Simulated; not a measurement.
Records of electronic-structure calculations. Some values are withheld and marked by numbers in brackets.

```xyz
8
Lattice="3.297 0.000 0.000 -1.648 2.855 0.000 0.000 0.000 29.267" Properties=species:S:1:pos:R:3 subject="Stack of 1T-CrSSe under Ta2NS2 MXene, upper layer turned by 180° in a perpendicular field" method="plane-wave DFT, PBE+U-D3(BJ), built-in PAW (and 3 further levels or steps)" program="unnamed code" settings_of_one_run="cutoff 420 eV, 18×18×1 k-mesh, smearing width 0.05 eV, collinear spin, 2 layers, stack of 1T-CrSSe under Ta2NS2 MXene, upper layer turned by 180°, PAW set soft 2, Hubbard terms Cr d U_eff 2 eV, starting moments -0.22 2.6 -0.17 -0.01 0 -0 -0 -0 μB" cost="9 runs, 19 min in all on 4 threads of Intel Xeon Gold 6455B (Sapphire Rapids), shared host (the runs of this entry)" notes="The program’s warnings: filled band counts differ across k points, stability check not made and xc potential rough in thin density. There is no gap over 0.03 eV, with or without the field. Spin-orbit coupling is left out, which matters for the bands of elements this heavy. The MXene’s terminations sit over the metal atoms of its far layer; the site over carbon or nitrogen, which some compounds prefer, was not run." gap_without_field="none" work_function_upper_face="5.08 eV" step_between_the_vacuum_levels="[1]" equivalent_conductor_thickness_atoms_held="13.3 Å" equivalent_conductor_thickness_atoms_relaxed="13.3 Å"
Se    1.648    0.952    9.000
Cr    0.000    0.000   10.694
S     0.000    1.903   12.011
S     0.000    0.000   14.830
Ta    1.648    0.952   16.406
N     0.000    1.903   17.547
Ta    0.000    0.000   18.680
S     1.648    0.952   20.267
```

**Question.** What are the withheld values?

[1] step between the vacuum levels (1T-CrSSe under Ta2NS2 MXene, AA'): -0.610 eV. The two faces differ: the vacuum level above lies 0.61 eV lower than the one below.

[Logs are printed without paths, hosts, clocks, repeated set-up lines and the standing remarks that a program may print on its own settings, such as how far it seeks lower states.]

[Hosts, paths, dates, database ids (printed as entryN), source tags and the programs' standing remarks are cut or masked in the printed files.]

[Maps of the electrostatic potential energy from the program leave out the sawtooth potential of an applied field or a dipole correction, so their vacuum need not be flat; planar profiles and work functions include it.]
